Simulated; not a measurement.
**How many bands does the GW gap of MoSeS (2H monolayer (Janus)) need?**

Aim: see how the G0W0 gap of MoSeS (2H monolayer (Janus)) on PBE moves with empty bands and screening cutoff, and what each rung costs.

Method: G0W0 on PBE, plane waves, PAW; PAW set soft_1.

## (1) Set-up

The cell holds 3 atoms: 1 Mo, 1 S and 1 Se. Its edges and angles: a = 3.252 Å, b = 3.252 Å, c = 29.700 Å, α = 90.0°, β = 90.0°, γ = 120.0°. Vacuum lies along c.

The structure was relaxed with PBE. The runs that relaxed it are not among those shown. The Coulomb interaction is cut off across the vacuum.

## (2) 86 empty bands, screening to 27 eV

Now the one-shot GW correction: screening in the RPA, then the self-energy of the levels asked for. This step takes PAW set soft_1 files.

The input, input.yaml:

```yaml
crystal:
  lattice:
    - [3.2515925541, 0.0, 0.0]
    - [-1.625796277, 2.8159617546, 0.0]
    - [0.0, 0.0, 29.7]
  atoms:
    - { symbol: Mo, position: [0.3333333333, 0.6666666667, 0.5029576217] }
    - { symbol: S, position: [0.6666666667, 0.3333333333, 0.554386657] }
    - { symbol: Se, position: [0.6666666667, 0.3333333333, 0.445613343] }
  periodic: [true, true, false]
kpoints:
  mp_grid: { grid: [6, 6, 1] }
hamiltonian:
  xc: pbe
  pseudopotentials: { kind: paw, paw: { folder: soft_1 } }
scf:
  occupations: { method: fixed }
gw:
  n_empty_bands: 86
  ecut_chi: 27.0
  qp_bands: [v2, c2]
  qp_kpoints: band_edges
  screening: { model: contour_deformation }
```

Launch:

```sh
dft run input.yaml --threads 4 --pin off --max-ram 17510MiB --backend cpu --events-out ev --progress --plain --runs-dir out
```

Numbers of over 12 decimals in the logs are rounded to 6 here.

The log of the run:

```text
Engine: dft, aarch64-unknown-linux-gnu
Pseudopotentials: kind: paw
Pseudopotential: Mo, paw, valence charge 14, recommended cutoff 420 eV (normal), soft_1/Mo.paw
Pseudopotential: S, paw, valence charge 6, recommended cutoff 420 eV (normal), soft_1/S.paw
Pseudopotential: Se, paw, valence charge 16, recommended cutoff 420 eV (normal), soft_1/Se.paw
Functional definition: PBE
  parameter kappa = 0.804
  parameter beta = 0.066725
  exchange = pbe_x(kappa = kappa, mu = beta*pi^2/3)
  correlation = pbe_c(beta = beta)
Crystal: 3 atoms, lattice volume = 271.944 Å³
Basis set: ecut = 420 eV, 5427 PW (Γ)
Bands: 22, of which v1, the nominal top of the filled ones, is band 18 counted from 1 (17 counted from 0)
Symmetry: 6 space group operations
Space group: P3m1 (ITA 156), of the structure as read, at distance tolerance 6.5e-5 Å
k-points: 7 of 36 (time reversal used)
Non-local potential: Mo, projectors of the file, l = 0: 3, l = 1: 2, l = 2: 2, l = 3: 1
Non-local potential: S, projectors of the file, l = 0: 2, l = 1: 2, l = 2: 1
Non-local potential: Se, projectors of the file, l = 0: 2, l = 1: 2, l = 2: 3, l = 3: 1
PAW form: soft (Blöchl's): semilocal exchange-correlation on the pseudo side does not see the compensation charge
PAW one-centre angular grid: Mo, 590 points (default); XC on 64 Gauss nodes
PAW one-centre angular grid: S, 110 points (default); XC on 64 Gauss nodes
PAW one-centre angular grid: Se, 590 points (default); XC on 64 Gauss nodes
Initial density: superposition of atomic densities (neutral atoms: chi_scale 0, normalization atom)
Initial wavefunctions: pseudopotential atomic-orbital guess
Functional: x = pbe(κ = 0.804, μ = 0.219515), c = pbe(β = 0.066725)
SCF iter   1: F=—  HF=-11330.821038 eV  |F-HF|=—  |Δ(HF+E_count)|=         —  Δρ=3.67e-2  dr2=5.83e0  ethr=3.10e-3  ⟨swp⟩=7.6  Hψ=908  notcnv=0  defer=12
preconditioner: auto → Resta (q_TF=auto, 1.948 Å⁻¹)  ε∞=2.2  [insulator: Δε(μ)=1.687 eV  Ē_g=8.577 eV  n_scr=18 (ndim 8)  ℏωp=9.6 eV  f_vac=0.758  ε∞_Penn≈2.2  vacuum switching on, ρ_ref=5.3e-3 e/Å³]
SCF iter   2: F=—  HF=-11330.447089 eV  |F-HF|=—  |Δ(HF+E_count)|=   3.74e-1  Δρ=2.90e-2  dr2=7.18e0  ethr=3.10e-3  ⟨swp⟩=5.1  Hψ=502  notcnv=0  defer=11
SCF iter   3: F=—  HF=-11329.603273 eV  |F-HF|=—  |Δ(HF+E_count)|=   8.44e-1  Δρ=1.08e-2  dr2=3.24e-1  ethr=3.10e-3  ⟨swp⟩=5.6  Hψ=452  notcnv=0  defer=14
SCF iter   4: F=—  HF=-11329.541480 eV  |F-HF|=—  |Δ(HF+E_count)|=   6.18e-2  Δρ=2.93e-3  dr2=4.34e-2  ethr=8.99e-4  ⟨swp⟩=3.6  Hψ=330  notcnv=0  defer=14
SCF iter   5: F=—  HF=-11329.549167 eV  |F-HF|=—  |Δ(HF+E_count)|=   7.69e-3  Δρ=2.10e-3  dr2=1.31e-1  ethr=1.21e-4  ⟨swp⟩=4.7  Hψ=299  notcnv=0  defer=14  recentre
SCF iter   6: F=—  HF=-11329.538117 eV  |F-HF|=—  |Δ(HF+E_count)|=   1.11e-2  Δρ=5.02e-4  dr2=9.37e-4  ethr=1.21e-4  ⟨swp⟩=4.0  Hψ=233  notcnv=0  defer=14
SCF iter   7: F=—  HF=-11329.538348 eV  |F-HF|=—  |Δ(HF+E_count)|=   2.31e-4  Δρ=2.74e-4  dr2=3.60e-4  ethr=2.60e-6  ⟨swp⟩=3.4  Hψ=390  notcnv=0  defer=14
SCF iter   8: F=—  HF=-11329.538303 eV  |F-HF|=—  |Δ(HF+E_count)|=   4.49e-5  Δρ=1.08e-4  dr2=3.84e-5  ethr=1.00e-6  ⟨swp⟩=1.9  Hψ=199  notcnv=0  defer=13
SCF iter   9: F=—  HF=-11329.538306 eV  |F-HF|=—  |Δ(HF+E_count)|=   2.71e-6  Δρ=1.58e-5  dr2=1.44e-6  ethr=1.07e-7  ⟨swp⟩=3.9  Hψ=312  notcnv=0  defer=13
SCF iter  10: F=-11329.538306 eV  HF=-11329.538306 eV  |F-HF|=6.30e-8  |Δ(HF+E_count)|=   9.22e-8  Δρ=4.62e-6  dr2=7.55e-8  ethr=2.78e-10  ⟨swp⟩=11.7  Hψ=1142  notcnv=0
SCF 1 converged in 10 iterations: F = -11329.538306 eV  dr2 = 7.55e-8
  greatest PAW one-centre occupation: 1.000 electrons in one spin orbital (limit 2), on the Se atom at site 2 (counted from 0), in its partial waves of l = 2
NSCF: frozen V_eff on 7 k-points
G₀W₀ screening: q 1/7
[... further progress lines ...]
SCF converged after 10 iterations
Free energy (F): -11329.538306 eV
Harris-Foulkes:  -11329.538306 eV  (|F-HF|=6.30e-8)
Internal energy: -11329.538306 eV  (E = F + TS)
E sigma→0 (E₀):  -11329.538306 eV
Fermi energy:    -5.642570 eV
--- Per-component energies (eV) ---
  E_band       = -1097.030288
  E_kinetic    = 638.007436
  E_local      = -79762.788178  (includes V_loc(G=0)·N_el)
  E_nonlocal   = -171.641264
  E_hartree    = 39474.610879
  E_xc         = -350.260204
  E_vxc        = -392.850565  (∫ρ·V_xc dr)
  E_paw        = -5950.147014  (= ΣΔE_a)
  E_vpaw       = -356.954948  (= ΣTr[D̂ρ^β])
  E_aug_tail   = -0.000329  (compensation charges beyond the density's cutoff)
  E_ewald      = 34792.680369
  E_smearing   = -0.000000  (= −TS)
  E_closure    = -0.000000  (closes the sum)
  Σ components = -11329.538306   (vs F -11329.538306, Δ=0.00e0)
--- Band table (eV; the first three rows and the last of 7) ---
  k-point 0: bands = [... 14 lower, -7.5294, -6.8458, -6.8458, -5.6426, -2.8445, -2.8445, -2.5207, -2.5207]
  k-point 1: bands = [... 14 lower, -7.8895, -7.2060, -6.7722, -5.8850, -3.5227, -3.0863, -3.0003, -2.2895]
  k-point 2: bands = [... 14 lower, -8.3176, -7.3118, -6.7588, -6.5299, -3.5672, -3.5267, -2.3955, -1.6629]
  k-point 6: bands = [... 14 lower, -9.0940, -8.5163, -7.7325, -5.6562, -4.0930, -2.8046, -2.3456, -1.0589]
--- G₀W₀: contour deformation, 6 samples at zero and on the imaginary axis and 2 off it, 36 q-points, 86 empty bands' worth ---
  eigenvalues of the whole cell's RPA ε∞ on this k-mesh (on a slab, of 1 + 4πα/V) = 1.1738, 4.3533, 4.3533; static W/v taken at q = 0 is 0.443054
  gw.qp_kpoints: band_edges: 7 of 7 stored k-points solved, in 1 pass; an edge of the gap read off the rows below is read off those points alone
  `?` marks the rows in doubt; gw_qp.tsv's column doubts and the gw_qp event give each row's grounds
    ik  band        ε_KS         Σx   Σc(E_QP)       V_xc       Z   E_QP_lin       E_QP  E_QP is
     0    17     -6.8458   -20.0897     1.8854   -18.7534  0.7226    -6.3047    -6.2967  root
     0    18     -5.6426   -18.4721     1.3964   -17.5408  0.7204    -5.1826    -5.1775  root
     0    19     -2.8445   -13.7877    -3.4467   -18.4306  0.7222    -1.5629    -1.6483  root
     0    20     -2.8445   -13.7877    -3.4467   -18.4306  0.7222    -1.5629    -1.6483  root
     1    17     -6.7722   -17.8564     2.3455   -15.6129  0.7295    -6.6705    -6.6701  root
     1    18     -5.8850   -18.9877     1.6180   -17.8497  0.7178    -5.4108    -5.4050  root
     1    19     -3.5227   -13.2807    -3.2204   -17.5884  0.7292    -2.3742    -2.4355  root
     1    20     -3.0863   -13.6794    -3.5922   -18.4681  0.7264    -1.8077    -1.8898  root
     2    17     -6.7588   -19.2230     2.2825   -17.2740  0.7225    -6.4286    -6.4252  root
     2    18     -6.5299   -18.6098     1.8244   -17.2002  0.7122    -6.1203    -6.1151  root
     2    19     -3.5672   -14.1105    -3.4794   -18.7553  0.7183    -2.3239    -2.4018  root
     2    20     -3.5267   -15.3033    -3.3999   -19.9685  0.7163    -2.1624    -2.2614  root
     3    17     -6.4080   -18.4822     2.2677   -16.4445  0.7325    -6.1795    -6.1779  root
     3    18     -6.2572   -17.8440     1.7295   -16.4203  0.7247    -5.9539    -5.9514  root
     3    19     -3.5777   -16.5105    -3.7342   -21.6250  0.7096    -2.0543    -2.1975  root ?
     3    20     -3.1579   -15.5599    -3.9832   -20.8234  0.7003    -1.7565    -1.8776  root ?
     4    17     -6.7963   -18.5375     2.3876   -16.3475  0.7234    -6.6000    -6.5988  root
     4    18     -6.2373   -19.3088     1.9067   -17.8573  0.7163    -5.7877    -5.7821  root
     4    19     -3.9140   -13.5138    -3.1180   -17.7303  0.7295    -2.7596    -2.8155  root
     4    20     -3.3466   -14.8053    -3.6118   -19.6611  0.7146    -2.0002    -2.1026  root ?
     5    17     -7.3424   -18.8220     2.8209   -16.1294  0.7089    -7.2147    -7.2141  root
     5    18     -6.0502   -19.0053     1.4964   -18.0347  0.7208    -5.5312    -5.5244  root
     5    19     -3.6290   -15.3413    -3.3517   -19.9357  0.7149    -2.2932    -2.3863  root
     5    20     -3.1014   -15.5647    -3.9931   -20.8576  0.7040    -1.6748    -1.8016  root ?
     6    17     -7.7325   -19.6450     3.0211   -16.8247  0.6916    -7.5334    -7.5317  root
     6    18     -5.6562   -19.1025     1.0353   -18.7074  0.7226    -5.0244    -5.0160  root
     6    19     -4.0930   -16.0049    -3.0776   -20.3815  0.7187    -2.7018    -2.7940  root
     6    20     -2.8046   -12.9868    -3.7825   -17.9371  0.7234    -1.5575    -1.6368  root
```

Run time: 18 s. Hardware: 4 threads of Arm Neoverse V1, shared host; peak memory 0.87 GiB.

Numbers from this step:

```
bands summed                                 : 104
plane waves in the screening matrix          : 103
q-points in the mesh                         : 36
G0W0 gap on the mesh                         : 2.201 eV
k of the valence top                         : 0.3333, 0.3333, 0
k of the conduction bottom                   : 0.1667, 0.1667, 0
starting gap on the mesh                     : 1.550 eV
Z at the valence top                         : 0.7226
Z at the conduction bottom                   : 0.7295
least direct G0W0 gap on the computed points : 2.222 eV
```

The gap on the mesh goes from 1.55 eV to 2.20 eV, a correction of +0.65 eV, though a band edge has moved to another state.

## (3) 245 empty bands, screening to 54 eV

Another rung: the empty bands reach about as high as the screening cutoff, so the two stay in balance.

Changes to input.yaml since step 2:

```diff
@@ -18,4 +18,4 @@
 gw:
-  n_empty_bands: 86
-  ecut_chi: 27.0
+  n_empty_bands: 245
+  ecut_chi: 54.0
   qp_bands: [v2, c2]
```

The log of the run:

```text
[...]
Crystal: 3 atoms, lattice volume = 271.944 Å³
Basis set: ecut = 420 eV, 5427 PW (Γ)
Bands: 22, of which v1, the nominal top of the filled ones, is band 18 counted from 1 (17 counted from 0)
Symmetry: 6 space group operations
[...]
k-points: 7 of 36 (time reversal used)
[...]
SCF iter   1: F=—  HF=-11330.821038 eV  |F-HF|=—  |Δ(HF+E_count)|=         —  Δρ=3.67e-2  dr2=5.83e0  ethr=3.10e-3  ⟨swp⟩=7.6  Hψ=908  notcnv=0  defer=12
[...]
SCF iter  10: F=-11329.538306 eV  HF=-11329.538306 eV  |F-HF|=6.30e-8  |Δ(HF+E_count)|=   9.22e-8  Δρ=4.62e-6  dr2=7.55e-8  ethr=2.78e-10  ⟨swp⟩=11.7  Hψ=1142  notcnv=0
SCF 1 converged in 10 iterations: F = -11329.538306 eV  dr2 = 7.55e-8
[...]
NSCF: frozen V_eff on 7 k-points
G₀W₀ screening: q 1/7
[... further progress lines ...]
SCF converged after 10 iterations
Free energy (F): -11329.538306 eV
[...]
Internal energy: -11329.538306 eV  (E = F + TS)
E sigma→0 (E₀):  -11329.538306 eV
Fermi energy:    -5.642570 eV
[...]
--- Band table (eV; the first three rows and the last of 7) ---
  k-point 0: bands = [... 14 lower, -7.5294, -6.8458, -6.8458, -5.6426, -2.8445, -2.8445, -2.5207, -2.5207]
  k-point 1: bands = [... 14 lower, -7.8895, -7.2060, -6.7722, -5.8850, -3.5227, -3.0863, -3.0003, -2.2895]
  k-point 2: bands = [... 14 lower, -8.3176, -7.3118, -6.7588, -6.5299, -3.5672, -3.5267, -2.3955, -1.6629]
  k-point 6: bands = [... 14 lower, -9.0940, -8.5163, -7.7325, -5.6562, -4.0930, -2.8046, -2.3456, -1.0589]
[...]
bands read: the sum over 263 bands ends inside a degenerate multiplet in 1 slot, whose members it reads at an even weight; the widest, k=0: bands 263 to 264 (counted from 1) at 1/2 each
[...]
0    17     -6.8458   -20.0897     1.4778   -18.7534  0.7135    -6.7049    -6.7043  root
     0    18     -5.6426   -18.4721     1.0129   -17.5408  0.7122    -5.5612    -5.5609  root
     0    19     -2.8445   -13.7877    -3.8121   -18.4306  0.7114    -1.9828    -2.0137  root
     0    20     -2.8445   -13.7877    -3.8121   -18.4306  0.7114    -1.9828    -2.0137  root
     1    17     -6.7722   -17.8564     2.0424   -15.6129  0.7217    -6.9746    -6.9732  root
     1    18     -5.8850   -18.9877     1.2329   -17.8497  0.7089    -5.7904    -5.7902  root
     1    19     -3.5227   -13.2807    -3.5687   -17.5884  0.7203    -2.7620    -2.7838  root
     1    20     -3.0863   -13.6794    -3.9519   -18.4681  0.7166    -2.2191    -2.2495  root
[...]
6    17     -7.7325   -19.6450     2.7217   -16.8247  0.6823    -7.8314    -7.8310  root
     6    18     -5.6562   -19.1025     0.5908   -18.7074  0.7128    -5.4614    -5.4606  root
     6    19     -4.0930   -16.0049    -3.4944   -20.3815  0.7086    -3.1817    -3.2108  root
     6    20     -2.8046   -12.9868    -4.1372   -17.9371  0.7146    -1.9613    -1.9915  root
```

Elapsed: 70 s, on 4 threads; peak memory 2 GiB.

This step gave:

```
bands summed                                 : 263
plane waves in the screening matrix          : 209
q-points in the mesh                         : 36
G0W0 gap on the mesh                         : 2.250 eV
k of the valence top                         : 0.3333, 0.3333, 0
k of the conduction bottom                   : 0.3333, 0.3333, 0
starting gap on the mesh                     : 1.550 eV
Z at the valence top                         : 0.7128
Z at the conduction bottom                   : 0.7086
least direct G0W0 gap on the computed points : 2.250 eV
```

Against the run with 6×6×1 mesh, 86 empty bands, screening to 27 eV, PAW set soft_1 files, the gap moves by +0.05 eV.

## (4) 527 empty bands, screening to 90 eV

Changes to input.yaml since step 3:

```diff
@@ -17,5 +17,6 @@
   occupations: { method: fixed }
+  convergence: { dr2_threshold: 1.0e-10 }
 gw:
-  n_empty_bands: 245
-  ecut_chi: 54.0
+  n_empty_bands: 527
+  ecut_chi: 90.0
   qp_bands: [v2, c2]
```

The log of the run:

```text
[...]
Crystal: 3 atoms, lattice volume = 271.944 Å³
Basis set: ecut = 420 eV, 5427 PW (Γ)
Bands: 22, of which v1, the nominal top of the filled ones, is band 18 counted from 1 (17 counted from 0)
Symmetry: 6 space group operations
[...]
k-points: 7 of 36 (time reversal used)
[...]
1    20     -3.0862   -13.6794    -4.1719   -18.4681  0.7120    -2.4545    -2.4693  root
[...]
6    17     -7.7323   -19.6449     2.4840   -16.8246  0.6789    -8.0732    -8.0686  root
     6    18     -5.6561   -19.1024     0.3569   -18.7073  0.7086    -5.6942    -5.6942  root
     6    19     -4.0928   -16.0048    -3.7243   -20.3814  0.7030    -3.4264    -3.4405  root
     6    20     -2.8045   -12.9867    -4.3350   -17.9370  0.7108    -2.1733    -2.1891  root
[key lines of the parts left out:]
SCF converged after 13 iterations
Free energy (F): -11329.538306 eV
Fermi energy:    -5.642421 eV
```

Wall time 6 min (4 threads); peak memory 5.1 GiB; 23 min of CPU time.

This step gave:

```yaml
bands_summed: 545
plane_waves_in_the_screening_matrix: 567
g0w0_gap_on_the_mesh: 2.254 eV
k_of_the_valence_top: 0.3333, 0.3333, 0
k_of_the_conduction_bottom: 0.3333, 0.3333, 0
starting_gap_on_the_mesh: 1.550 eV
least_direct_g0w0_gap_on_the_computed_points: 2.254 eV
```

Against the run with 6×6×1 mesh, 245 empty bands, screening to 54 eV, PAW set soft_1 files, the gap moves by +0.004 eV.

(Continued in part 2 of 2.)

[Paths, hosts, dates, memory and timing lines, banners, echoed tables and standing remarks are left out of the program output.]

[Logs are printed without paths, hosts, clocks, repeated set-up lines and the standing remarks that a program may print on its own settings, such as how far it seeks lower states.]

[Runs of the session that timed out or met a known fault of the program may be left out.]

[Cells called generated may have been cut or substituted from an entry of the Crystallography Open Database or the Materials Project.]

[Hosts, paths, dates, database ids (printed as entryN), source tags and the programs' standing remarks are cut or masked in the printed files.]
